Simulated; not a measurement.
# WS2/WS2 (bilayer of trigonal-prismatic sheets, stacked parallel): band gap by G0W0 on PBE

Wanted: the fundamental gap of WS2/WS2 (bilayer of trigonal-prismatic sheets, stacked parallel) with a many-body correction, and what it costs.

Program: an electronic-structure code. Level of theory: PBE, then G0W0 on it, plane waves, PAW. Results are calculated unless marked as measured.

## 1. The starting structure

The cell holds 6 atoms: 2 W and 4 S. Its edges and angles: a = 3.157 Å, b = 3.157 Å, c = 42.900 Å, α = 90.0°, β = 90.0°, γ = 120.0°. Regions: layer 1 (WS2), 3 atoms (1 W and 2 S); layer 2 (WS2), 3 atoms (1 W and 2 S). Vacuum lies along c.

The structure was relaxed with PBE-D3(BJ). The runs that relaxed it are not among those shown. Spin-orbit coupling is left out unless a step names it. The Coulomb interaction is cut off across the vacuum.

## 2. The PBE band structure

The cheap functional maps the bands first; the places of the edges decide which points the dearer methods must see.

This step: DFT, PBE, plane waves, PAW; PAW set soft_1.

File input.yaml:

```yaml
crystal:
  lattice:
    - [3.1569631836, 0.0, 0.0]
    - [-1.5784815918, 2.7340103158, 0.0]
    - [0.0, 0.0, 42.9]
  atoms:
    - { symbol: W, position: [0.3333333333, 0.6666666667, 0.4221039433] }
    - { symbol: S, position: [0.6666666667, 0.3333333333, 0.4588163664] }
    - { symbol: S, position: [0.6666666667, 0.3333333333, 0.385347574] }
    - { symbol: W, position: [0.3333333333, 0.6666666667, 0.5778960567] }
    - { symbol: S, position: [0.6666666667, 0.3333333333, 0.614652426] }
    - { symbol: S, position: [0.6666666667, 0.3333333333, 0.5411836336] }
  periodic: [true, true, false]
kpoints:
  mp_grid: { grid: [9, 9, 1] }
  band_path:
    path:
      - [0, 0, 0]
      - [0.5, 0, 0]
      - [0.3333333333333, 0.3333333333333, 0]
      - [0, 0, 0]
    npoints: 10
hamiltonian:
  xc: pbe
  pseudopotentials: { kind: paw, paw: { folder: soft_1 } }
scf:
  occupations: { method: fermi_dirac, width: 0.02 }
  n_extra_bands: 6
output:
  eigenvalues: true
  write_density: true
  write_potential: true
  elf: true
  volumetric_format: npy
```

The run is started by

```sh
$ dft run input.yaml --threads 3 --pin off --max-ram 92160MiB --backend cuda --events-out ev --progress --plain --runs-dir out --devices 1 --max-vram 13GiB
```

Numbers of over 12 decimals in the logs are rounded to 6 here.

Output:

```text
scf.n_extra_bands = 6 over 26 filled bands (N_el = 52.0): the run solves 32 bands
GPUs: using 1 of 1 available (devices: 1).
Engine: dft, x86_64-unknown-linux-gnu
Pseudopotentials: kind: paw
Pseudopotential: W, paw, valence charge 14, recommended cutoff 420 eV (normal), soft_1/W.paw
Pseudopotential: S, paw, valence charge 6, recommended cutoff 420 eV (normal), soft_1/S.paw
Functional definition: PBE
  parameter kappa = 0.804
  parameter beta = 0.066725
  exchange = pbe_x(kappa = kappa, mu = beta*pi^2/3)
  correlation = pbe_c(beta = beta)
device memory: the entry about to start is reckoned to put 3.1 GiB on a device that reports 56.5 GiB free (of which the cap on the GPU budget leaves the run 13.0 GiB)
GPU FFT provider: cuFFT
GPU libraries: cuBLAS 13.8.2, cuFFT 12.4.0, cuSOLVER 12.3.4
Crystal: 6 atoms, lattice volume = 370.277 Å³
Basis set: ecut = 420 eV, 7163 PW (Γ)
Bands: 32, of which v1, the nominal top of the filled ones, is band 26 counted from 1 (25 counted from 0)
Symmetry: 12 space group operations
Space group: P-6m2 (ITA 187), of the structure as read, at distance tolerance 7.2e-5 Å
k-points: 12 of 81 (time reversal used)
Non-local potential: W, projectors of the file, l = 0: 3, l = 1: 2, l = 2: 2, l = 3: 1
Non-local potential: S, projectors of the file, l = 0: 2, l = 1: 2, l = 2: 1
PAW form: soft (Blöchl's): semilocal exchange-correlation on the pseudo side does not see the compensation charge
PAW one-centre angular grid: W, 590 points (default); XC on 64 Gauss nodes
PAW one-centre angular grid: S, 110 points (default); XC on 64 Gauss nodes
Initial density: superposition of atomic densities (neutral atoms: chi_scale 0, normalization atom)
Initial wavefunctions: pseudopotential atomic-orbital guess
GPU buffer pool allocated for 165888 grid points (all kernels)
GPU transforms: local potential and band sums: pruned to the plane-wave sphere, on 24×24×288
Functional: x = pbe(κ = 0.804, μ = 0.219515), c = pbe(β = 0.066725)
SCF iter   1: F=—  HF=-24385.837468 eV  |F-HF|=—  |Δ(HF+E_count)|=         —  Δρ=2.53e-2  dr2=2.71e0  ethr=3.10e-3  ⟨swp⟩=16.2  Hψ=3313  notcnv=0
preconditioner: auto → Resta (q_TF=auto, 1.967 Å⁻¹)  ε∞=2.8  [insulator: Δε(μ)=1.656 eV  Ē_g=8.729 eV  σ=0.020 eV  W_gap=1.00  n_scr=26 (ndim 8)  ℏωp=11.6 eV  f_vac=0.681  D(μ)=0.00/eV (n_scr^D=0)  ε∞_Penn≈2.8  vacuum switching on, ρ_ref=5.5e-3 e/Å³]
SCF iter   2: F=—  HF=-24385.114484 eV  |F-HF|=—  |Δ(HF+E_count)|=   7.23e-1  Δρ=1.06e-2  dr2=6.27e-1  ethr=3.10e-3  ⟨swp⟩=3.9  Hψ=1047  notcnv=0
SCF iter   3: F=—  HF=-24385.038970 eV  |F-HF|=—  |Δ(HF+E_count)|=   7.55e-2  Δρ=6.47e-3  dr2=2.38e-1  ethr=1.21e-3  ⟨swp⟩=4.2  Hψ=897  notcnv=0
SCF iter   4: F=—  HF=-24385.006687 eV  |F-HF|=—  |Δ(HF+E_count)|=   3.23e-2  Δρ=2.03e-3  dr2=1.10e-2  ethr=4.57e-4  ⟨swp⟩=3.8  Hψ=898  notcnv=0
SCF iter   5: F=—  HF=-24385.006152 eV  |F-HF|=—  |Δ(HF+E_count)|=   5.35e-4  Δρ=2.67e-4  dr2=7.38e-4  ethr=2.12e-5  ⟨swp⟩=3.7  Hψ=1032  notcnv=0
SCF iter   6: F=—  HF=-24385.006364 eV  |F-HF|=—  |Δ(HF+E_count)|=   2.13e-4  Δρ=1.84e-4  dr2=1.19e-3  ethr=1.42e-6  ⟨swp⟩=3.8  Hψ=929  notcnv=0
SCF iter   7: F=—  HF=-24385.006353 eV  |F-HF|=—  |Δ(HF+E_count)|=   1.10e-5  Δρ=6.35e-5  dr2=8.13e-5  ethr=1.42e-6  ⟨swp⟩=2.7  Hψ=533  notcnv=0
SCF iter   8: F=—  HF=-24385.006515 eV  |F-HF|=—  |Δ(HF+E_count)|=   1.61e-4  Δρ=2.16e-5  dr2=7.31e-6  ethr=1.56e-7  ⟨swp⟩=3.0  Hψ=703  notcnv=0
SCF iter   9: F=—  HF=-24385.006515 eV  |F-HF|=—  |Δ(HF+E_count)|=   5.39e-8  Δρ=3.32e-6  dr2=2.08e-7  ethr=1.41e-8  ⟨swp⟩=3.3  Hψ=797  notcnv=0
SCF iter  10: F=-24385.006515 eV  HF=-24385.006515 eV  |F-HF|=3.15e-8  |Δ(HF+E_count)|=   3.38e-8  Δρ=1.86e-6  dr2=3.85e-8  ethr=1.92e-10  ⟨swp⟩=8.3  Hψ=1602  notcnv=0
SCF 1 converged in 10 iterations: F = -24385.006515 eV  dr2 = 3.85e-8
  greatest PAW one-centre occupation: 0.999 electrons in one spin orbital (limit 2), on the W atom at site 3 (counted from 0), in its partial waves of l = 0
device memory: the entry about to start is reckoned to put 3.9 GiB on a device that reports 54.3 GiB free (of which the cap on the GPU budget leaves the run 13.0 GiB)
NSCF: frozen V_eff on 31 k-points
WARN: The output density's exchange-correlation potential varies sharply where the density is thin. Do not read a vacuum level from v_tot or v_xc, or from such a field of the output density. On a cell that repeats whose density bears no net charge and no dipole along the vacuum's axis use v_es (v_loc + v_h of the components); under efield.dipole_correction with no amplitude use v_es + v_field, which holds any externa [...]
SCF converged after 10 iterations
Free energy (F): -24385.006515 eV
Harris-Foulkes:  -24385.006515 eV  (|F-HF|=3.15e-8)
Internal energy: -24385.006515 eV  (E = F + TS)
E sigma→0 (E₀):  -24385.006515 eV
Fermi energy:    -4.659810 eV
--- Per-component energies (eV) ---
  E_band       = -1244.477881
  E_kinetic    = 1269.022534
  E_local      = -191953.612178  (includes V_loc(G=0)·N_el)
  E_nonlocal   = 87.671323
  E_hartree    = 95255.040893
  E_xc         = -892.058788
  E_vxc        = -795.049602  (∫ρ·V_xc dr)
  E_paw        = -19589.418502  (= ΣΔE_a)
  E_vpaw       = -362.542512  (= ΣTr[D̂ρ^β])
  E_aug_tail   = 0.000309  (compensation charges beyond the density's cutoff)
  E_ewald      = 91438.347894
  E_smearing   = -0.000000  (= −TS)
  E_closure    = 0.000000  (closes the sum)
  Σ components = -24385.006515   (vs F -24385.006515, Δ=0.00e0)
--- Band table (eV; the first three rows and the last of 12) ---
  k-point 0: bands = [... 22 lower, -7.2480, -7.2480, -6.0068, -5.5057, -2.7620, -2.7620, -2.7286, -2.7286, ... 2 higher]
  k-point 1: bands = [... 22 lower, -7.2125, -6.9043, -6.0659, -5.6764, -3.1579, -2.9810, -2.9019, -2.8111, ... 2 higher]
  k-point 2: bands = [... 22 lower, -7.4975, -7.0852, -6.4902, -6.3140, -3.6047, -3.2332, -3.0875, -3.0420, ... 2 higher]
  k-point 11: bands = [... 22 lower, -8.3089, -7.9233, -5.7115, -5.6653, -3.7570, -3.7564, -2.5707, -2.2478, ... 2 higher]
```

Wall time 18 s (1 × NVIDIA H100 80GB HBM3 (shared by 6 runs) with 3 threads of AMD EPYC 7R13 (Zen 3), shared host); peak memory 0.99 GiB; 13 s of CPU time.

This step gave:

```yaml
filled_bands: 26
gap: 1.661 eV
valence_top_at: Γ
conduction_bottom_at: k = (0.167, 0.167, 0.000)
least_direct_gap: 1.908 eV
cell_height: 42.9 Å
thickness_between_outer_atoms: 9.837 Å
ionisation_potential_top_face: 5.506 eV
electron_affinity_top_face: 3.844 eV
```

The gap is indirect, with the least direct gap 0.25 eV higher.

The electronic bands at the labelled points (eV, zero at the top of the highest nominally filled band):

| point | band 23 | band 24 | band 25 | band 26 | band 27 | band 28 | band 29 | band 30 |
| --- | --- | --- | --- | --- | --- | --- | --- | --- |
| Γ | -1.74 | -1.74 | -0.50 | 0.00 | 2.74 | 2.74 | 2.78 | 2.78 |
| halfway | -2.10 | -1.68 | -1.14 | -1.00 | 1.92 | 2.30 | 2.38 | 2.43 |
| M | -1.41 | -1.38 | -1.22 | -1.02 | 2.78 | 2.79 | 3.11 | 3.25 |
| halfway | -2.56 | -2.19 | -0.66 | -0.57 | 2.43 | 2.47 | 3.37 | 3.51 |
| K | -2.80 | -2.42 | -0.21 | -0.16 | 1.75 | 1.75 | 2.93 | 3.26 |
| halfway | -1.74 | -1.41 | -1.09 | -1.00 | 1.66 | 1.96 | 2.59 | 2.73 |
| Γ | -1.74 | -1.74 | -0.50 | 0.00 | 2.74 | 2.74 | 2.78 | 2.78 |

Valence density in the ca plane at fractional y = 0.333, with atoms of S within 0.2 Å of it. It is the smooth field of the valence electrons, not physical close to the nuclei.

Values in units of 1e-1 e/Å³, 5 rows by 16 columns, each cell a mean:
```
0.0 0.0 0.0 0.0 0.0 0.1 3.4 9.2 5.2 4.6 9.3 4.2 0.6 5.8 8.9 3.8
0.0 0.0 0.0 0.0 0.0 0.2 6.0 7.4 6.1 5.2 7.3 7.1 1.0 8.4 7.6 3.8
0.0 0.0 0.0 0.0 0.0 0.1 3.5 9.2 5.3 4.7 9.2 4.3 0.6 5.9 8.8 3.9
0.0 0.0 0.0 0.0 0.0 0.1 0.8 2.9 5.0 5.5 3.1 1.0 0.2 1.4 3.3 6.3
0.0 0.0 0.0 0.0 0.0 0.1 0.7 2.8 4.8 5.3 2.9 0.9 0.2 1.3 3.1 6.1
```
Columns run along c (16.0 Å, from fractional 0.22 to 0.59 of the cell), rows up along a (3.2 Å). Atoms in or near the plane, at fractional coordinates: S at (0.46, 0.67), S at (0.39, 0.67), S at (0.54, 0.67).

Electrostatic potential energy in the ca plane at fractional y = 0.333, with atoms of S within 0.2 Å of it. With pseudopotentials it is smooth inside the atoms' cores, unlike the true potential.

Ten even steps from '0' (-47 eV) to '9' (0 eV), each cell a mean:
```
99999999999999999985457877874468999986446777
99999999999999999850004888730016999972002788
99999999999999999830203788710105999960110688
99999999999999999951005888730016999972002788
99999999999999999986567777775578999997557777
99999999999999999999888655788899999999888755
99999999999999999999987644689999999999998744
99999999999999999998888756788899999999888765
```
Columns run along c (16.0 Å, from fractional 0.22 to 0.59 of the cell; values clipped at the 3rd and 97th percentile), rows up along a (3.2 Å). Atoms in or near the plane, at fractional coordinates: S at (0.46, 0.67), S at (0.39, 0.67), S at (0.54, 0.67).

## 3. The quasiparticle correction

Now the one-shot GW correction: screening in the RPA, then the self-energy of the levels asked for. This step takes PAW set soft_1 files.

This step: G0W0 on PBE, plane waves, PAW; PAW set soft_1.

input.yaml, the sections that differ from step 2:

```yaml
kpoints:
  mp_grid: { grid: [9, 9, 1] }
scf:
  occupations: { method: fixed }
  convergence: { dr2_threshold: 1.0e-10 }
gw:
  n_empty_bands: 601
  ecut_chi: 80.0
  qp_bands: [v2, c2]
  qp_kpoints: band_edges
  screening: { model: contour_deformation }
# crystal, hamiltonian: as in step 2
# output: removed
```

Output:

```text
GPUs: using 1 of 1 available (devices: 1).
[...]
GPU FFT provider: cuFFT
GPU libraries: cuBLAS 13.8.2, cuFFT 12.4.0, cuSOLVER 12.3.4
Crystal: 6 atoms, lattice volume = 370.277 Å³
Basis set: ecut = 420 eV, 7163 PW (Γ)
Bands: 32, of which v1, the nominal top of the filled ones, is band 26 counted from 1 (25 counted from 0)
Symmetry: 12 space group operations
[...]
k-points: 12 of 81 (time reversal used)
[...]
GPU buffer pool allocated for 165888 grid points (all kernels)
[...]
SCF iter   1: F=—  HF=-24385.836812 eV  |F-HF|=—  |Δ(HF+E_count)|=         —  Δρ=2.52e-2  dr2=2.70e0  ethr=3.10e-3  ⟨swp⟩=7.3  Hψ=2426  notcnv=0  defer=32
[...]
SCF iter  14: F=-24385.006515 eV  HF=-24385.006515 eV  |F-HF|=2.18e-10  |Δ(HF+E_count)|=  2.91e-11  Δρ=1.61e-8  dr2=2.86e-12  ethr=1.00e-12  ⟨swp⟩=4.0  Hψ=961  notcnv=0
SCF 1 converged in 14 iterations: F = -24385.006515 eV  dr2 = 2.86e-12
[...]
NSCF: frozen V_eff on 12 k-points, pencils in batches of 32, up to order 128
the band table was solved once the SCF had ended and its energy, with any forces and stress, was formed, with the checks that follow a solve (2343 applications of the Hamiltonian). They found nothing against the state; the energy, forces and stress were not computed again (output.eigenvalues in the input reference)
[...]
NSCF: frozen V_eff on 12 k-points
G₀W₀ screening: q 1/12
[... further progress lines ...]
[...]
SCF converged after 14 iterations
Free energy (F): -24385.006515 eV
[...]
Internal energy: -24385.006515 eV  (E = F + TS)
E sigma→0 (E₀):  -24385.006515 eV
Fermi energy:    -5.505543 eV
[...]
--- Band table (eV; the first three rows and the last of 12) ---
  k-point 0: bands = [... 22 lower, -7.2478, -7.2478, -6.0067, -5.5055, -2.7619, -2.7619, -2.7285, -2.7285, ... 2 higher]
  k-point 1: bands = [... 22 lower, -7.2124, -6.9042, -6.0658, -5.6763, -3.1577, -2.9809, -2.9018, -2.8110, ... 2 higher]
  k-point 2: bands = [... 22 lower, -7.4973, -7.0851, -6.4901, -6.3139, -3.6046, -3.2331, -3.0874, -3.0418, ... 2 higher]
  k-point 11: bands = [... 22 lower, -8.3088, -7.9232, -5.7113, -5.6652, -3.7569, -3.7563, -2.5706, -2.2477, ... 2 higher]
--- G₀W₀: contour deformation, 7 samples at zero and on the imaginary axis and 2 off it, 81 q-points, 601 empty bands' worth ---
  eigenvalues of the whole cell's RPA ε∞ on this k-mesh (on a slab, of 1 + 4πα/V) = 1.2342, 4.5868, 4.5868; static W/v taken at q = 0 is 0.388708
  bands read: the sum over 627 bands ends inside a degenerate multiplet in 1 slot, whose members it reads at an even weight; the widest, k=0: bands 627 to 628 (counted from 1) at 1/2 each
  gw.qp_kpoints: band_edges: 10 of 12 stored k-points solved, in 1 pass; an edge of the gap read off the rows below is read off those points alone
    valence top: of the k-points left out ik 8 came nearest to being solved in a further pass, in band 26 (counted from 1, as in the quasiparticle table): it holds the edge there only if its correction is more favourable than any solved in that band by at least 0.668 eV; those differ by 0.098 eV
    conduction bottom: of the k-points left out ik 8 came nearest to being solved in a further pass, in band 27 (counted from 1, as in the quasiparticle table): it holds the edge there only if its correction is more favourable than any solved in that band by at least 0.871 eV; those differ by 0.172 eV
    ik  band        ε_KS         Σx   Σc(E_QP)       V_xc       Z   E_QP_lin       E_QP  E_QP is
     0    25     -6.0067   -18.0362     0.9556   -16.8262  0.7438    -6.2623    -6.2611  root
     0    26     -5.5055   -18.8806     0.7750   -17.9223  0.7463    -5.6893    -5.6888  root
     0    27     -2.7619   -13.6759    -4.0085   -18.3099  0.7458    -2.1275    -2.1364  root
     0    28     -2.7619   -13.6759    -4.0085   -18.3099  0.7458    -2.1275    -2.1364  root
     1    25     -6.0658   -18.4228     1.0122   -17.1721  0.7427    -6.3053    -6.3043  root
     1    26     -5.6763   -19.1057     0.8848   -18.0397  0.7451    -5.8579    -5.8574  root
     1    27     -3.1577   -13.2026    -3.7206   -17.4359  0.7445    -2.6393    -2.6451  root
     1    28     -2.9809   -13.4199    -3.8134   -17.7856  0.7416    -2.4213    -2.4286  root
     2    25     -6.4901   -18.9083     1.2282   -17.4556  0.7379    -6.7156    -6.7146  root
     2    26     -6.3139   -19.1484     1.1724   -17.7754  0.7405    -6.5153    -6.5145  root
     2    27     -3.6046   -12.6969    -3.6381   -16.7885  0.7528    -3.1471    -3.1511  root
     2    28     -3.2331   -13.2994    -3.7747   -17.5857  0.7447    -2.7155    -2.7215  root
     3    25     -6.9810   -18.5408     1.4577   -16.8200  0.7342    -7.2459    -7.2441  root
     3    26     -6.8493   -18.7374     1.4415   -17.0440  0.7370    -7.1026    -7.1011  root
     3    27     -3.2692   -13.3060    -3.9253   -17.7177  0.7469    -2.7775    -2.7828  root
     3    28     -3.0775   -15.3757    -4.0859   -20.0536  0.7373    -2.4770    -2.4855  root
     5    25     -6.2993   -18.9567     1.1534   -17.5831  0.7396    -6.5204    -6.5195  root
     5    26     -6.0751   -19.3042     1.0887   -18.0275  0.7423    -6.2637    -6.2631  root
     5    27     -3.6027   -12.7979    -3.5693   -16.8312  0.7519    -3.1346    -3.1388  root
     5    28     -3.3146   -13.3860    -3.6742   -17.5824  0.7452    -2.7864    -2.7923  root
     6    25     -6.6542   -19.3465     1.3469   -17.7860  0.7363    -6.8688    -6.8678  root
     6    26     -6.5575   -19.4719     1.3344   -17.9337  0.7379    -6.7621    -6.7613  root
     6    27     -3.7590   -13.0092    -3.5772   -17.0480  0.7539    -3.2934    -3.2974  root
     6    28     -3.4676   -13.6866    -3.7186   -17.9280  0.7476    -2.9391    -2.9448  root
     7    25     -6.5328   -18.9081     1.3646   -17.2961  0.7415    -6.7815    -6.7802  root
     7    26     -6.4472   -19.0540     1.3382   -17.4789  0.7425    -6.6852    -6.6841  root
     7    27     -3.2792   -14.0293    -3.8856   -18.4217  0.7463    -2.7668    -2.7725  root
     7    28     -3.0383   -14.6772    -3.9865   -19.2106  0.7399    -2.4841    -2.4914  root
     9    25     -6.4809   -19.2212     1.2019   -17.8174  0.7392    -6.6835    -6.6827  root
     9    26     -6.4349   -19.3360     1.2029   -17.9379  0.7396    -6.6309    -6.6301  root
     9    27     -3.5714   -13.2978    -3.6038   -17.3579  0.7530    -3.1111    -3.1151  root
     9    28     -3.2277   -13.8392    -3.7238   -18.0665  0.7459    -2.7186    -2.7242  root
    10    25     -6.0986   -18.7065     0.8456   -17.6648  0.7460    -6.2954    -6.2948  root
    10    26     -6.0424   -18.8665     0.8333   -17.8484  0.7462    -6.2278    -6.2273  root
    10    27     -3.3059   -15.5649    -3.7682   -19.8676  0.7425    -2.7653    -2.7715  root
    10    28     -3.2214   -15.8750    -3.8144   -20.2394  0.7403    -2.6647    -2.6715  root
    11    25     -5.7113   -18.7404     0.5199   -18.0542  0.7491    -5.8779    -5.8775  root
    11    26     -5.6652   -18.8836     0.5076   -18.2219  0.7490    -5.8196    -5.8192  root
    11    27     -3.7569   -15.8357    -3.5368   -19.9131  0.7491    -3.2111    -3.2164  root
    11    28     -3.7563   -15.8439    -3.5334   -19.9179  0.7491    -3.2105    -3.2158  root
```

Run time: 3.8 min. Hardware: 1 × NVIDIA H100 80GB HBM3 (shared by 6 runs) with 3 threads; peak memory 3 GiB; 6 min of CPU time.

Numbers from this step:

- bands summed: 627
- plane waves in the screening matrix: 579
- q-points in the mesh: 81
- G0W0 gap on the mesh: 2.391 eV
- k of the valence top: 0, 0, 0
- k of the conduction bottom: 0.1111, 0.2222, 0
- starting gap on the mesh: 1.747 eV
- Z at the valence top: 0.7463
- Z at the conduction bottom: 0.7539
- least direct G0W0 gap on the computed points: 2.603 eV

The gap on the mesh goes from 1.75 eV to 2.39 eV, a correction of +0.64 eV. Between the two edge states, bare exchange in place of the xc potential would open the gap by 5.00 eV, and correlation takes back 4.35 eV. The start differs from the 1.66 eV found before because this mesh misses an edge.

Limits: finite bands, cutoff and mesh; coarse mesh for a sheet; no spin-orbit coupling. v1 is the top filled band, c1 the lowest empty one. The levels before and after the correction (eV, zero at the valence-band top of each column):

```csv
,conduction bottom,valence top
Kohn-Sham,1.75,0.00
G0W0,2.39,0.00
```

```csv
,level,occupation,energy (eV)
Kohn-Sham,Γ v2,2,-0.501
Kohn-Sham,Γ v1,2,0.000
Kohn-Sham,Γ c1-c2,0,2.744
Kohn-Sham,(0.111 0.222 0) v2,2,-1.149
Kohn-Sham,(0.111 0.222 0) v1,2,-1.052
Kohn-Sham,(0.111 0.222 0) c1,0,1.747
Kohn-Sham,(0.111 0.222 0) c2,0,2.038
G0W0,Γ v2,2,-0.572
G0W0,Γ v1,2,0.000
G0W0,Γ c1-c2,0,3.552
G0W0,(0.111 0.222 0) v2,2,-1.179
G0W0,(0.111 0.222 0) v1,2,-1.073
G0W0,(0.111 0.222 0) c1,0,2.391
G0W0,(0.111 0.222 0) c2,0,2.744
```

The parts of the quasiparticle energy at the two band edges (eV; QP = start + Σx + Σc − Vxc):

| run | edge | start | Σx | Σc | Vxc | Z | QP |
| --- | --- | --- | --- | --- | --- | --- | --- |
| G0W0 | valence top | -5.51 | -18.88 | 0.78 | -17.92 | 0.75 | -5.69 |
| G0W0 | conduction bottom | -3.76 | -13.01 | -3.58 | -17.05 | 0.75 | -3.30 |

The mesh misses an edge: the PBE gap is 1.75 eV on it and 1.66 eV over path and its own mesh together. Taking the shift of +0.64 eV as rigid gives 2.31 eV for the zone.

(Part 1 of 2 ends here.)

[Paths, hosts, dates, memory and timing lines, banners, echoed tables and standing remarks are left out of the program output.]

[Logs are printed without paths, hosts, clocks, repeated set-up lines and the standing remarks that a program may print on its own settings, such as how far it seeks lower states.]

[Runs of the session that timed out or met a known fault of the program may be left out.]

[Cells called generated may have been cut or substituted from an entry of the Crystallography Open Database or the Materials Project.]

[Hosts, paths, dates, database ids (printed as entryN), source tags and the programs' standing remarks are cut or masked in the printed files.]
